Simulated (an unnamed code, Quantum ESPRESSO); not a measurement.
## ScBe3 (Pm-3m): zone-centre phonons

Wanted: the vibrations of ScBe3 (Pm-3m) at Γ, by two programs.

Main program and level: Quantum ESPRESSO 7.5; DFT LDA, scalar-relativistic, plane waves, GBRV ultrasoft pseudopotentials.

The structure was built from a prototype and need not be the compound's stable phase.

**1. The starting structure**

The structure is cubic, space group Pm-3m (No. 221). Conventional cell: a = 3.610 Å, b = 3.610 Å, c = 3.610 Å, α = 90.00°, β = 90.00°, γ = 90.00°. Nearest to Sc lie 12 Be at 2.55 Å. Be has 4 Sc at 2.55 Å and 8 Be at 2.55 Å nearest. Farther neighbours are not listed.

**2. A first look**

Before anything dear is run, a loose run with smearing shows whether this is a metal and how far the cell is from rest.

probe.in reads:

```
&control
   calculation = 'scf'
   prefix = 'x'
   outdir = './tmp'
   pseudo_dir = './pseudo'
   tprnfor = .true.
   tstress = .true.
   verbosity = 'high'
/
&system
   ibrav = 1
   celldm(1) = 6.82162704
   nat = 4
   ntyp = 2
   ecutwfc = 45.0
   ecutrho = 270.0
   occupations = 'smearing'
   smearing = 'gaussian'
   degauss = 0.01
/
&electrons
   conv_thr = 1.0d-07
   mixing_beta = 0.7
   electron_maxstep = 100
/
ATOMIC_SPECIES
 Sc     44.9559  Sc.upf
 Be      9.0122  Be.upf
ATOMIC_POSITIONS crystal
 Sc     0.000000000   0.000000000   0.000000000
 Be     0.000000000   0.500000000   0.500000000
 Be     0.500000000   0.000000000   0.500000000
 Be     0.500000000   0.500000000   0.000000000
K_POINTS automatic
 6 6 6 0 0 0
```

Started as:

```bash
> OMP_NUM_THREADS=1 mpirun -n 4 pw.x -nk 4 -in probe.in > probe.out
```

The program printed:

```text
[banners, grids, parts of the stress and lines that vanish by symmetry left out]
Program PWSCF v.7.5
     bravais-lattice index     =            1
     lattice parameter (alat)  =       6.8216  a.u.
[...]
kinetic-energy cutoff     =      45.0000  Ry
     charge density cutoff     =     270.0000  Ry
     scf convergence threshold =      1.0E-07
[...]
Exchange-correlation=  SLA  PZ   NOGX NOGC
                           (   1   1   0   0   0   0   0)
[...]
48 Sym. Ops., with inversion, found
[...]
(     0          1          0      )
                  (     0          0          1      )
[...]
(  0.0000000  1.0000000  0.0000000 )
                  (  0.0000000  0.0000000  1.0000000 )
[...]
(     0         -1          0      )
                  (     0          0          1      )
[...]
(     1          0          0      )
[...]
( -1.0000000  0.0000000  0.0000000 )
                  (  0.0000000  1.0000000  0.0000000 )
[...]
number of k points=    20  Gaussian smearing, width (Ry)=  0.0100
[...]
End of self-consistent calculation
[...]
the Fermi energy is     8.1446 ev
!    total energy              =    -178.20623596 Ry
[...]
convergence has been achieved in   7 iterations
[...]
atom    1 type  1   force =     0.00000000    0.00000000    0.00000000
     atom    2 type  2   force =     0.00000000    0.00000000    0.00000000
     atom    3 type  2   force =     0.00000000    0.00000000    0.00000000
     atom    4 type  2   force =     0.00000000    0.00000000    0.00000000
[...]
Total force =     0.000000     Total SCF correction =     0.000000
[...]
total   stress  (Ry/bohr**3)                   (kbar)     P=       31.51
[...]
XML data file, charge density, pseudopotentials, collected wavefunctions

   JOB DONE.
```

Run time: 3.3 s. Hardware: 4 MPI ranks of Intel Xeon Platinum 8488C (Sapphire Rapids), shared host; 12 s of CPU time.

Read from the output:

```yaml
volume_per_atom: 11.76 Å³
pressure: 3.151 GPa
gap_on_the_k_mesh: 0 eV
```

No gap opens on this mesh, so smearing is kept; the start stands at 3.2 GPa.

**3. Relaxation**

The relaxation runs at a cutoff a fifth above that of the response, since stress converges more slowly with the basis than frequencies do. Forces and stress are brought to rest with tight thresholds.

relax.in reads:

```
&control
   calculation = 'vc-relax'
   prefix = 'x'
   outdir = './tmp'
   pseudo_dir = './pseudo'
   tprnfor = .true.
   tstress = .true.
   forc_conv_thr = 2.0d-05
   etot_conv_thr = 1.0d-07
   nstep = 40
/
&system
   ibrav = 1
   celldm(1) = 6.82162704
   nat = 4
   ntyp = 2
   ecutwfc = 54
   ecutrho = 324.0
   occupations = 'smearing'
   smearing = 'mv'
   degauss = 0.02
/
&electrons
   conv_thr = 1.0d-11
   mixing_beta = 0.7
   electron_maxstep = 100
/
&ions
/
&cell
   press_conv_thr = 0.2
/
ATOMIC_SPECIES
 Sc     44.9559  Sc.upf
 Be      9.0122  Be.upf
ATOMIC_POSITIONS crystal
 Sc     0.000000000   0.000000000   0.000000000
 Be     0.000000000   0.500000000   0.500000000
 Be     0.500000000   0.000000000   0.500000000
 Be     0.500000000   0.500000000   0.000000000
K_POINTS automatic
 10 10 10 0 0 0
```

Started as:

```bash
> OMP_NUM_THREADS=1 mpirun -n 4 pw.x -nk 4 -in relax.in > relax.out
```

The program printed:

```text
[banners, grids, parts of the stress and lines that vanish by symmetry left out]
[banner, memory and clock lines left out]
Program PWSCF v.7.5

[...]
kinetic-energy cutoff     =      54.0000  Ry
     charge density cutoff     =     324.0000  Ry
     scf convergence threshold =      1.0E-11
[...]
energy convergence thresh.=      1.0E-07
     force convergence thresh. =      2.0E-05
     press convergence thresh. =      2.0E-01
     Exchange-correlation=  SLA  PZ   NOGX NOGC
                           (   1   1   0   0   0   0   0)
[...]
48 Sym. Ops., with inversion, found
[...]
number of k points=    56  Marzari-Vanderbilt smearing, width (Ry)=  0.0200
[...]
End of self-consistent calculation
[...]
the Fermi energy is     8.1505 ev
!    total energy              =    -178.20605751 Ry
[...]
convergence has been achieved in  10 iterations
[...]
atom    1 type  1   force =     0.00000000    0.00000000    0.00000000
     atom    2 type  2   force =     0.00000000    0.00000000    0.00000000
     atom    3 type  2   force =     0.00000000    0.00000000    0.00000000
     atom    4 type  2   force =     0.00000000    0.00000000    0.00000000
     Total force =     0.000000     Total SCF correction =     0.000000
[...]
total   stress  (Ry/bohr**3)                   (kbar)     P=       30.95
[...]
number of bfgs steps    =   0
[...]
CELL_PARAMETERS (alat=  6.82162704)
[...]
ATOMIC_POSITIONS (crystal)
Sc               0.0000000000        0.0000000000        0.0000000000
Be               0.0000000000        0.5000000000        0.5000000000
Be               0.5000000000        0.0000000000        0.5000000000
Be               0.5000000000        0.5000000000        0.0000000000
[...]
New effective cutoffs (rho, wfc):  319.85   53.44
[...]
End of self-consistent calculation
[...]
the Fermi energy is     7.9985 ev
!    total energy              =    -178.20683061 Ry
[...]
convergence has been achieved in   6 iterations
[...]
atom    1 type  1   force =     0.00000000    0.00000000    0.00000000
     atom    2 type  2   force =     0.00000000    0.00000000    0.00000000
     atom    3 type  2   force =     0.00000000    0.00000000    0.00000000
     atom    4 type  2   force =     0.00000000    0.00000000    0.00000000
     Total force =     0.000000     Total SCF correction =     0.000000
[...]
total   stress  (Ry/bohr**3)                   (kbar)     P=       14.21
[...]
number of bfgs steps    =   1
[...]
CELL_PARAMETERS (alat=  6.82162704)
[...]
ATOMIC_POSITIONS (crystal)
[...]
New effective cutoffs (rho, wfc):  316.98   52.95
[...]
End of self-consistent calculation
[...]
the Fermi energy is     7.8689 ev
!    total energy              =    -178.20704979 Ry
[...]
convergence has been achieved in   8 iterations
[...]
atom    1 type  1   force =     0.00000000    0.00000000    0.00000000
     atom    2 type  2   force =     0.00000000    0.00000000    0.00000000
     atom    3 type  2   force =     0.00000000    0.00000000    0.00000000
     atom    4 type  2   force =     0.00000000    0.00000000    0.00000000
     Total force =     0.000000     Total SCF correction =     0.000000
[...]
total   stress  (Ry/bohr**3)                   (kbar)     P=        0.53
[...]
number of bfgs steps    =   2
[...]
CELL_PARAMETERS (alat=  6.82162704)
[...]
ATOMIC_POSITIONS (crystal)
[...]
New effective cutoffs (rho, wfc):  316.86   52.94
[...]
End of self-consistent calculation
[...]
the Fermi energy is     7.8638 ev
!    total energy              =    -178.20705012 Ry
[...]
convergence has been achieved in   6 iterations
[...]
atom    1 type  1   force =     0.00000000    0.00000000    0.00000000
     atom    2 type  2   force =     0.00000000    0.00000000    0.00000000
     atom    3 type  2   force =     0.00000000    0.00000000    0.00000000
     atom    4 type  2   force =     0.00000000    0.00000000    0.00000000
     Total force =     0.000000     Total SCF correction =     0.000000
[...]
total   stress  (Ry/bohr**3)                   (kbar)     P=        0.01
[...]
number of bfgs steps    =   3
[...]
small trust_radius: resetting bfgs history
[...]
CELL_PARAMETERS (alat=  6.82162704)
[...]
ATOMIC_POSITIONS (crystal)
[...]
New effective cutoffs (rho, wfc):  316.86   52.94
[...]
End of self-consistent calculation
[...]
the Fermi energy is     7.8638 ev
!    total energy              =    -178.20705012 Ry
[...]
convergence has been achieved in   3 iterations
[...]
atom    1 type  1   force =     0.00000000    0.00000000    0.00000000
     atom    2 type  2   force =     0.00000000    0.00000000    0.00000000
     atom    3 type  2   force =     0.00000000    0.00000000    0.00000000
     atom    4 type  2   force =     0.00000000    0.00000000    0.00000000
     Total force =     0.000000     Total SCF correction =     0.000000
[...]
total   stress  (Ry/bohr**3)                   (kbar)     P=        0.00
[...]
bfgs converged in   5 scf cycles and   4 bfgs steps
[...]
End of BFGS Geometry Optimization
     Final enthalpy           =    -178.2070501176 Ry
     File ./tmp/x.bfgs deleted, as requested
[...]
CELL_PARAMETERS (alat=  6.82162704)
[...]
ATOMIC_POSITIONS (crystal)
[...]
Be               0.5000000000        0.0000000000        0.5000000000
Be               0.5000000000        0.5000000000        0.0000000000
[...]
Final scf calculation at the relaxed structure.
[...]
kinetic-energy cutoff     =      54.0000  Ry
     charge density cutoff     =     324.0000  Ry
     scf convergence threshold =      1.0E-13
[...]
press convergence thresh. =      2.0E-01
     Exchange-correlation=  SLA  PZ   NOGX NOGC
                           (   1   1   0   0   0   0   0)
[...]
48 Sym. Ops., with inversion, found
[...]
number of k points=    56  Marzari-Vanderbilt smearing, width (Ry)=  0.0200
[...]
End of self-consistent calculation
[...]
the Fermi energy is     7.8638 ev
!    total energy              =    -178.20705924 Ry
[...]
convergence has been achieved in  13 iterations
[...]
atom    1 type  1   force =     0.00000000    0.00000000    0.00000000
     atom    2 type  2   force =     0.00000000    0.00000000    0.00000000
     atom    3 type  2   force =     0.00000000    0.00000000    0.00000000
     atom    4 type  2   force =     0.00000000    0.00000000    0.00000000
     Total force =     0.000000     Total SCF correction =     0.000000
[...]
total   stress  (Ry/bohr**3)                   (kbar)     P=       -0.02
[...]
XML data file, charge density, pseudopotentials, collected wavefunctions
```

Wall time 32 s (4 MPI ranks).

The steps of the relaxation:

```
step  energy less that of the first step (eV)  largest force (eV/Å)  pressure (GPa)  volume (Å³)
   1                                   0.0000                0.0000            3.09        47.04
   2                                  -0.0105                0.0000            1.42        47.79
   3                                  -0.0135                0.0000            0.05        48.44
   4                                  -0.0135                0.0000            0.00        48.46
   5                                  -0.0135                0.0000            0.00        48.46
   6                                  -0.0136                0.0000            0.00        48.46
```

```
conventional cell, symmetrised  before  after  change
                         a (Å)   3.610  3.646  +1.0 %
                         b (Å)   3.610  3.646  +1.0 %
                         c (Å)   3.610  3.646  +1.0 %
              volume (Å³/atom)   11.76  12.12  +3.0 %
```

Final coordinates:

```xyz
4
Lattice="3.6459 0.0000 0.0000 0.0000 3.6459 0.0000 0.0000 0.0000 3.6459" Properties=species:S:1:pos:R:3 pbc="T T T"
Sc    0.0000    0.0000    0.0000
Be    0.0000    1.8230    1.8230
Be    1.8230    0.0000    1.8230
Be    1.8230    1.8230    0.0000
```

The last row of the table of steps is pw.x's closing run on a basis chosen anew for the final cell, so its energy can jump.

This step gave:

| Item | Value |
| --- | --- |
| volume per atom | 12.12 Å³ |
| pressure | -0.002 GPa |

The volume changes by +3.0 % from the cell with which this run began.

**4. Ground state**

The response is built on this ground state, so it is converged far tighter than an energy would need. Smearing stays on, as the first look found no gap above 0.3 eV.

scf.in reads:

```
&control
   calculation = 'scf'
   prefix = 'x'
   outdir = './tmp'
   pseudo_dir = './pseudo'
   tprnfor = .true.
   tstress = .true.
/
&system
   ibrav = 1
   celldm(1) = 6.88981356
   nat = 4
   ntyp = 2
   ecutwfc = 45.0
   ecutrho = 270.0
   occupations = 'smearing'
   smearing = 'mv'
   degauss = 0.02
/
&electrons
   conv_thr = 1.0d-12
   mixing_beta = 0.7
   electron_maxstep = 100
/
ATOMIC_SPECIES
 Sc     44.9559  Sc.upf
 Be      9.0122  Be.upf
ATOMIC_POSITIONS crystal
 Sc     0.000000000   0.000000000   0.000000000
 Be     0.000000000   0.500000000   0.500000000
 Be     0.500000000   0.000000000   0.500000000
 Be     0.500000000   0.500000000   0.000000000
K_POINTS automatic
 10 10 10 0 0 0
```

Started as:

```bash
> OMP_NUM_THREADS=1 mpirun -n 4 pw.x -nk 4 -in scf.in > scf.out
```

The program printed:

```text
[banners, grids, parts of the stress and lines that vanish by symmetry left out]
[banner, memory and clock lines left out]
Program PWSCF v.7.5

[...]
kinetic-energy cutoff     =      45.0000  Ry
     charge density cutoff     =     270.0000  Ry
     scf convergence threshold =      1.0E-12
[...]
Exchange-correlation=  SLA  PZ   NOGX NOGC
                           (   1   1   0   0   0   0   0)
[...]
48 Sym. Ops., with inversion, found
[...]
number of k points=    56  Marzari-Vanderbilt smearing, width (Ry)=  0.0200
[...]
End of self-consistent calculation
[...]
the Fermi energy is     7.8639 ev
!    total energy              =    -178.20694259 Ry
[...]
convergence has been achieved in  11 iterations
[...]
atom    1 type  1   force =     0.00000000    0.00000000    0.00000000
     atom    2 type  2   force =     0.00000000    0.00000000    0.00000000
     atom    3 type  2   force =     0.00000000    0.00000000    0.00000000
     atom    4 type  2   force =     0.00000000    0.00000000    0.00000000
     Total force =     0.000000     Total SCF correction =     0.000000
[...]
total   stress  (Ry/bohr**3)                   (kbar)     P=       -0.47
[...]
XML data file, charge density, pseudopotentials, collected wavefunctions
```

It took 7.3 s on 4 MPI ranks; 28 s of CPU time.

This step gave:

| Quantity | Value |
| --- | --- |
| pressure | -0.04700 GPa |

The cell stands at -0.047 GPa, close enough for phonons.

(Part 1 of 3 ends here.)

[Host names and launcher messages were left out of these logs when they were recorded.]

[Logs are printed without paths, hosts, clocks, repeated set-up lines and the standing remarks that a program may print on its own settings, such as how far it seeks lower states.]

[Hosts, paths, dates, database ids (printed as entryN), source tags and the programs' standing remarks are cut or masked in the printed files.]
